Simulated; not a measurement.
# CaO (001) on Pb(100): work function and capacitance, part 4 of 5

How does CaO (001) on Pb(100) act as a gate dielectric or work-function layer?

Plane-wave DFT, PBE-D3(BJ), built-in PAW.

So far, work function, upper face (eV): step 2 (the bare metal) 3.77; step 3 (6 atoms, units 1) 2.65; step 6 (8 atoms, units 2) 2.37; step 9 (10 atoms, units 3) 2.38.

## 10. Single point, 10 atoms, units 3, field 0.1 V/Å

input.yaml reads:

```yaml
crystal:
  lattice:
    - [3.40118362, 0.0, 0.0]
    - [0.0, 3.40118362, 0.0]
    - [0.0, 0.0, 32.6333923614]
  atoms:
    - { symbol: Pb, position: [0.5, 0.5, 0.2757911252] }
    - { symbol: Pb, position: [0.0, 0.0, 0.3533945841] }
    - { symbol: Pb, position: [0.5, 0.5, 0.434354229] }
    - { symbol: Pb, position: [0.0, 0.0, 0.5128457306] }
    - { symbol: Ca, position: [0.5, 0.5, 0.5994077583] }
    - { symbol: O, position: [0.0, 0.0, 0.6011769924] }
    - { symbol: Ca, position: [0.0, 0.0, 0.6728170476] }
    - { symbol: O, position: [0.5, 0.5, 0.6726357926] }
    - { symbol: Ca, position: [0.5, 0.5, 0.7451336687] }
    - { symbol: O, position: [0.0, 0.0, 0.7448333759] }
kpoints:
  mp_grid: { grid: [10, 10, 1] }
hamiltonian:
  xc: pbe
  dispersion: d3bj
scf:
  occupations: { method: fermi_dirac, width: 0.1 }
  convergence: { dr2_threshold: 1.0e-10 }
efield:
  axis: 3
  dipole_correction: true
  ramp_position: 0.97
  ramp_width: 0.06
  amplitude: 0.1
output:
  write_potential: true
  write_density: true
  volumetric_format: npy
```

The run is started by

```sh
dft run input.yaml --threads 4 --pin off --max-ram 12288MiB --backend cpu --events-out ev --progress --plain --runs-dir out
```

Numbers of over 12 decimals in the logs are rounded to 6 here.

Output:

```text
[...]
Crystal: 10 atoms, lattice volume = 377.505 Å³
Basis set: ecut = 420 eV, 7401 PW (Γ)
Bands: 63, of which v1, the nominal top of the filled ones, is band 52 counted from 1 (51 counted from 0)
Symmetry: 8 space group operations
[...]
k-points: 21 of 100
[...]
k-point 0: bands = [... 48 lower, 2.5729, 3.6231, 5.7208, 5.9839, 6.3083, 7.0315, 7.1764, 7.1764, ... 7 higher]
  k-point 1: bands = [... 48 lower, 2.4657, 3.6352, 5.5304, 5.9087, 6.0344, 6.5731, 7.0091, 7.2720, ... 7 higher]
  k-point 2: bands = [... 48 lower, 2.2039, 3.1799, 4.0188, 4.7352, 5.6109, 6.2549, 6.7933, 7.2622, ... 7 higher]
  k-point 20: bands = [... 48 lower, 1.9757, 2.2824, 2.2824, 2.3000, 3.6643, 3.6643, 4.9799, 4.9799, ... 7 higher]
[key lines of the parts left out:]
SCF converged after 20 iterations
Free energy (F): -54790.372113 eV
Fermi energy:    4.175710 eV
Dipole field:    D = 0.095368 V/Å  (p = 0.198958 e·Å, saw-weighted, corrected)
```

Wall time 36 s (4 threads of Arm Neoverse V1, shared host); peak memory 1.1 GiB; 2.4 min of CPU time.

The dipole is 0.199 e·Å.

## 11. Single point, 10 atoms, units 3, field -0.1 V/Å

input.yaml, as its differences from that of step 10:

```diff
@@ -29,3 +29,3 @@
   ramp_width: 0.06
-  amplitude: 0.1
+  amplitude: -0.1
 output:
```

Output:

```text
[...]
Crystal: 10 atoms, lattice volume = 377.505 Å³
Basis set: ecut = 420 eV, 7401 PW (Γ)
Bands: 63, of which v1, the nominal top of the filled ones, is band 52 counted from 1 (51 counted from 0)
Symmetry: 8 space group operations
[...]
k-points: 21 of 100
[...]
k-point 0: bands = [... 48 lower, 2.3976, 3.7076, 5.2873, 6.0662, 6.2319, 6.7151, 6.9434, 7.2654, ... 7 higher]
  k-point 1: bands = [... 48 lower, 2.2882, 3.7204, 5.4028, 5.6694, 6.1168, 6.5006, 6.8442, 7.1230, ... 7 higher]
  k-point 2: bands = [... 48 lower, 2.2448, 3.2624, 4.1094, 4.8236, 5.7011, 5.7906, 6.8756, 7.2237, ... 7 higher]
  k-point 20: bands = [... 48 lower, 1.8500, 2.1403, 2.3597, 2.3597, 3.7511, 3.7511, 5.0682, 5.0682, ... 7 higher]
[key lines of the parts left out:]
SCF converged after 22 iterations
Free energy (F): -54790.354053 eV
Fermi energy:    4.265702 eV
Dipole field:    D = -0.008829 V/Å  (p = -0.018419 e·Å, saw-weighted, corrected)
```

Elapsed: 38 s, on 4 threads; peak memory 1.1 GiB.

The dipole is -0.0184 e·Å.

## 12. Film on the metal, relaxed, 14 atoms, units 5

System of this step: 5 units of CaO (001) on Pb(100). The cell holds 14 atoms: 4 Pb, 5 Ca and 5 O. Cell: a = 3.401 Å, b = 3.401 Å, c = 37.443 Å, α = 90.0°, β = 90.0°, γ = 90.0°. Regions: metal, 4 atoms (4 Pb); film, 10 atoms (5 Ca and 5 O). Vacuum lies along c.

The next thickness, treated alike, to see whether the work function has settled and what the added layers screen.

input.yaml reads:

```yaml
crystal:
  lattice:
    - [3.40118362, 0.0, 0.0]
    - [0.0, 3.40118362, 0.0]
    - [0.0, 0.0, 37.4433923614]
  atoms:
    - { symbol: Pb, position: [0.5, 0.5, 0.2403628366] }
    - { symbol: Pb, position: [0.0, 0.0, 0.3079973099] }
    - { symbol: Pb, position: [0.5, 0.5, 0.3756317832] }
    - { symbol: Pb, position: [0.0, 0.0, 0.4432662565] }
    - { symbol: Ca, position: [0.5, 0.5, 0.5027159981] }
    - { symbol: O, position: [0.0, 0.0, 0.5027159981] }
    - { symbol: Ca, position: [0.0, 0.0, 0.5669462894] }
    - { symbol: O, position: [0.5, 0.5, 0.5669462894] }
    - { symbol: Ca, position: [0.5, 0.5, 0.6311765807] }
    - { symbol: O, position: [0.0, 0.0, 0.6311765807] }
    - { symbol: Ca, position: [0.0, 0.0, 0.6954068721] }
    - { symbol: O, position: [0.5, 0.5, 0.6954068721] }
    - { symbol: Ca, position: [0.5, 0.5, 0.7596371634] }
    - { symbol: O, position: [0.0, 0.0, 0.7596371634] }
kpoints:
  mp_grid: { grid: [10, 10, 1] }
hamiltonian:
  xc: pbe
  dispersion: d3bj
scf:
  occupations: { method: fermi_dirac, width: 0.1 }
  convergence: { dr2_threshold: 1.0e-09 }
efield:
  axis: 3
  dipole_correction: true
  ramp_position: 0.97
  ramp_width: 0.06
relax:
  f_tol: 0.01
  max_steps: 90
  constraints: [{ sites: [0, 1] }]
output:
  write_potential: true
  write_density: true
  volumetric_format: npy
```

Output:

```text
[...]
Crystal: 14 atoms, lattice volume = 433.147 Å³
Basis set: ecut = 420 eV, 8481 PW (Γ), exchange–correlation on 48×48×512 points (8 copies of the dense FFT grid, shifted against one another)
Bands: 82, of which v1, the nominal top of the filled ones, is band 68 counted from 1 (67 counted from 0)
Symmetry: 8 space group operations
[...]
- { symbol: O, position: [0, 0.0, 0.523922] }
    - { symbol: Ca, position: [0, 0.0, 0.586164] }
    - { symbol: O, position: [0.5, 0.5, 0.585739] }
    - { symbol: Ca, position: [0.5, 0.5, 0.649836] }
    - { symbol: O, position: [0, 0.0, 0.649879] }
    - { symbol: Ca, position: [0, 0.0, 0.713646] }
    - { symbol: O, position: [0.5, 0.5, 0.713894] }
    - { symbol: Ca, position: [0.5, 0.5, 0.776753] }
    - { symbol: O, position: [0, 0.0, 0.776358] }
[key lines of the parts left out:]
SCF converged after 12 iterations
Free energy (F): -59566.889830 eV
Fermi energy:    4.910584 eV
Dipole field:    D = 0.038300 V/Å  (p = 0.091680 e·Å, saw-weighted, corrected)
Work function:   Φ+ = 2.3631 eV   Φ− = 3.7972 eV
```

It took 3.9 min on 4 threads; peak memory 1.4 GiB; 15 min of CPU time.

The steps of the relaxation:

```csv
step,energy less that of the first step (eV),largest force component (eV/Å)
1,0.0000,2.7518
2,-0.4518,0.5870
3,-0.5291,0.4361
4,-0.5792,0.0349
5,-0.5994,0.0681
6,-0.6049,0.0270
7,-0.6051,0.0068
```

Forces are held to the 8 operations that the run works with; a distortion that breaks them can't arise in this run.

The atoms that moved most (Å):

| atom | dx | dy | dz | length |
| --- | --- | --- | --- | --- |
| O6 | 0.000 | 0.000 | 0.794 | 0.794 |
| Ca5 | 0.000 | 0.000 | 0.732 | 0.732 |
| Ca7 | 0.000 | 0.000 | 0.720 | 0.720 |
| O8 | 0.000 | 0.000 | 0.704 | 0.704 |
| O10 | 0.000 | 0.000 | 0.700 | 0.700 |
| Ca9 | 0.000 | 0.000 | 0.699 | 0.699 |
| O12 | 0.000 | 0.000 | 0.692 | 0.692 |
| Ca11 | 0.000 | 0.000 | 0.683 | 0.683 |

Running mean over 2.532 and then 2.405 Å of the planar mean; the ramp of the sawtooth is left out. Electron's electrostatic potential energy less the Fermi level against z:

| z (Å) | electron's electrostatic potential energy less the Fermi level (eV) |
| --- | --- |
| 4 | 3.79 |
| 5 | 3.76 |
| 6 | 3.44 |
| 7 | 1.49 |
| 8 | -2.06 |
| 9 | -4.92 |
| 10 | -5.77 |
| 11 | -5.79 |
| 12 | -5.58 |
| 13 | -5.47 |
| 14 | -5.59 |
| 15 | -5.70 |
| 16 | -5.65 |
| 17 | -5.10 |
| 18 | -4.73 |
| 19 | -4.92 |
| 20 | -5.72 |
| 21 | -5.81 |
| 22 | -5.80 |
| 23 | -5.80 |
| 24 | -5.83 |
| 25 | -5.82 |
| 26 | -5.79 |
| 27 | -5.82 |
| 28 | -5.78 |
| 29 | -5.16 |
| 30 | -2.56 |
| 31 | 0.451 |
| 32 | 2.16 |
| 33 | 2.35 |
| 34 | 2.36 |

The relaxation took 7 steps and lowered the energy by 0.61 eV; the largest force on the free atoms ends at 0.0068 eV/Å.

By hand: a sheet of dipoles makes a step −p/(ε₀A) in the electron's potential. With e/ε₀ = 180.95 V·Å, p = 0.09168 e·Å and A = 11.57 Å², that is −180.95 × (0.09168) / 11.57 = -1.434 eV, and the two vacuum levels of the run differ by -1.434 eV.

The work function is now 2.36 eV, -1.41 eV from the bare metal.

## 13. Single point, 14 atoms, units 5, field 0.1 V/Å

input.yaml reads:

```yaml
crystal:
  lattice:
    - [3.40118362, 0.0, 0.0]
    - [0.0, 3.40118362, 0.0]
    - [0.0, 0.0, 37.4433923614]
  atoms:
    - { symbol: Pb, position: [0.5, 0.5, 0.2403628366] }
    - { symbol: Pb, position: [0.0, 0.0, 0.3079973099] }
    - { symbol: Pb, position: [0.5, 0.5, 0.3785423655] }
    - { symbol: Pb, position: [0.0, 0.0, 0.4469391559] }
    - { symbol: Ca, position: [0.5, 0.5, 0.522269547] }
    - { symbol: O, position: [0.0, 0.0, 0.5239220566] }
    - { symbol: Ca, position: [0.0, 0.0, 0.5861636971] }
    - { symbol: O, position: [0.5, 0.5, 0.5857389522] }
    - { symbol: Ca, position: [0.5, 0.5, 0.6498360851] }
    - { symbol: O, position: [0.0, 0.0, 0.6498787473] }
    - { symbol: Ca, position: [0.0, 0.0, 0.7136456046] }
    - { symbol: O, position: [0.5, 0.5, 0.7138937117] }
    - { symbol: Ca, position: [0.5, 0.5, 0.7767528018] }
    - { symbol: O, position: [0.0, 0.0, 0.7763580895] }
kpoints:
  mp_grid: { grid: [10, 10, 1] }
hamiltonian:
  xc: pbe
  dispersion: d3bj
scf:
  occupations: { method: fermi_dirac, width: 0.1 }
  convergence: { dr2_threshold: 1.0e-10 }
efield:
  axis: 3
  dipole_correction: true
  ramp_position: 0.97
  ramp_width: 0.06
  amplitude: 0.1
output:
  write_potential: true
  write_density: true
  volumetric_format: npy
```

Output:

```text
[...]
Crystal: 14 atoms, lattice volume = 433.147 Å³
Basis set: ecut = 420 eV, 8481 PW (Γ)
Bands: 82, of which v1, the nominal top of the filled ones, is band 68 counted from 1 (67 counted from 0)
Symmetry: 8 space group operations
[...]
k-points: 21 of 100
[...]
k-point 0: bands = [... 64 lower, 3.3441, 4.2697, 6.5042, 6.5794, 6.8288, 7.2145, 7.7560, 7.8133, ... 10 higher]
  k-point 1: bands = [... 64 lower, 3.2374, 4.2789, 6.1840, 6.6455, 6.6667, 7.1037, 7.4616, 7.6627, ... 10 higher]
  k-point 2: bands = [... 64 lower, 2.9767, 3.8185, 4.6571, 5.3744, 6.2511, 7.0072, 7.4258, 7.8335, ... 10 higher]
  k-point 20: bands = [... 64 lower, 2.7641, 2.9178, 2.9178, 3.0523, 4.3011, 4.3011, 5.6177, 5.6177, ... 10 higher]
[key lines of the parts left out:]
SCF converged after 34 iterations
Free energy (F): -59566.905385 eV
Fermi energy:    4.813483 eV
Dipole field:    D = 0.092985 V/Å  (p = 0.222580 e·Å, saw-weighted, corrected)
```

It took 82 s on 4 threads; peak memory 1.5 GiB; 5.3 min of CPU time.

The dipole is 0.223 e·Å.

## 14. Atoms held, 14 atoms, units 5, field -0.1 V/Å

input.yaml, as its differences from that of step 13:

```diff
@@ -33,3 +33,3 @@
   ramp_width: 0.06
-  amplitude: 0.1
+  amplitude: -0.1
 output:
```

Output:

```text
[...]
Crystal: 14 atoms, lattice volume = 433.147 Å³
Basis set: ecut = 420 eV, 8481 PW (Γ)
Bands: 82, of which v1, the nominal top of the filled ones, is band 68 counted from 1 (67 counted from 0)
Symmetry: 8 space group operations
[...]
k-points: 21 of 100
[...]
k-point 0: bands = [... 64 lower, 3.0231, 4.4581, 5.8895, 6.7298, 6.7986, 7.1129, 7.3193, 7.6414, ... 10 higher]
  k-point 1: bands = [... 64 lower, 2.9124, 4.4679, 6.0166, 6.3939, 6.8564, 7.0076, 7.3698, 7.4589, ... 10 higher]
  k-point 2: bands = [... 64 lower, 2.9845, 4.0043, 4.8511, 5.5666, 6.3751, 6.4565, 7.6127, 7.7352, ... 10 higher]
  k-point 20: bands = [... 64 lower, 2.5435, 2.7550, 3.0990, 3.0990, 4.4912, 4.4912, 5.8090, 5.8090, ... 10 higher]
[key lines of the parts left out:]
SCF converged after 26 iterations
Free energy (F): -59566.887039 eV
Fermi energy:    5.006809 eV
Dipole field:    D = -0.016344 V/Å  (p = -0.039122 e·Å, saw-weighted, corrected)
```

The job ended after 76 s (4 threads; peak memory 1.5 GiB).

The dipole is -0.0391 e·Å.

## 15. Work function against thickness

This step: plane-wave DFT, PBE-D3(BJ), built-in PAW; work function against the film's thickness.

The runs are now put side by side.

The work function, upper face by units of the film:

```
units of the film  work function, upper face (eV)
             0.00                            3.77
             1.00                            2.65
             2.00                            2.37
             3.00                            2.38
             5.00                            2.36
```

The dipole along the normal by units of the film:

| units of the film | dipole along the normal (e·Å) |
| --- | --- |
| 0.00 | 2.4e-4 |
| 1.00 | 0.0720 |
| 2.00 | 0.0913 |
| 3.00 | 0.0903 |
| 5.00 | 0.0917 |

(Continued in part 5 of 5.)

[Logs are printed without paths, hosts, clocks, repeated set-up lines and the standing remarks that a program may print on its own settings, such as how far it seeks lower states.]

[Hosts, paths, dates, database ids (printed as entryN), source tags and the programs' standing remarks are cut or masked in the printed files.]

[Maps of the electrostatic potential energy from the program leave out the sawtooth potential of an applied field or a dipole correction, so their vacuum need not be flat; planar profiles and work functions include it.]
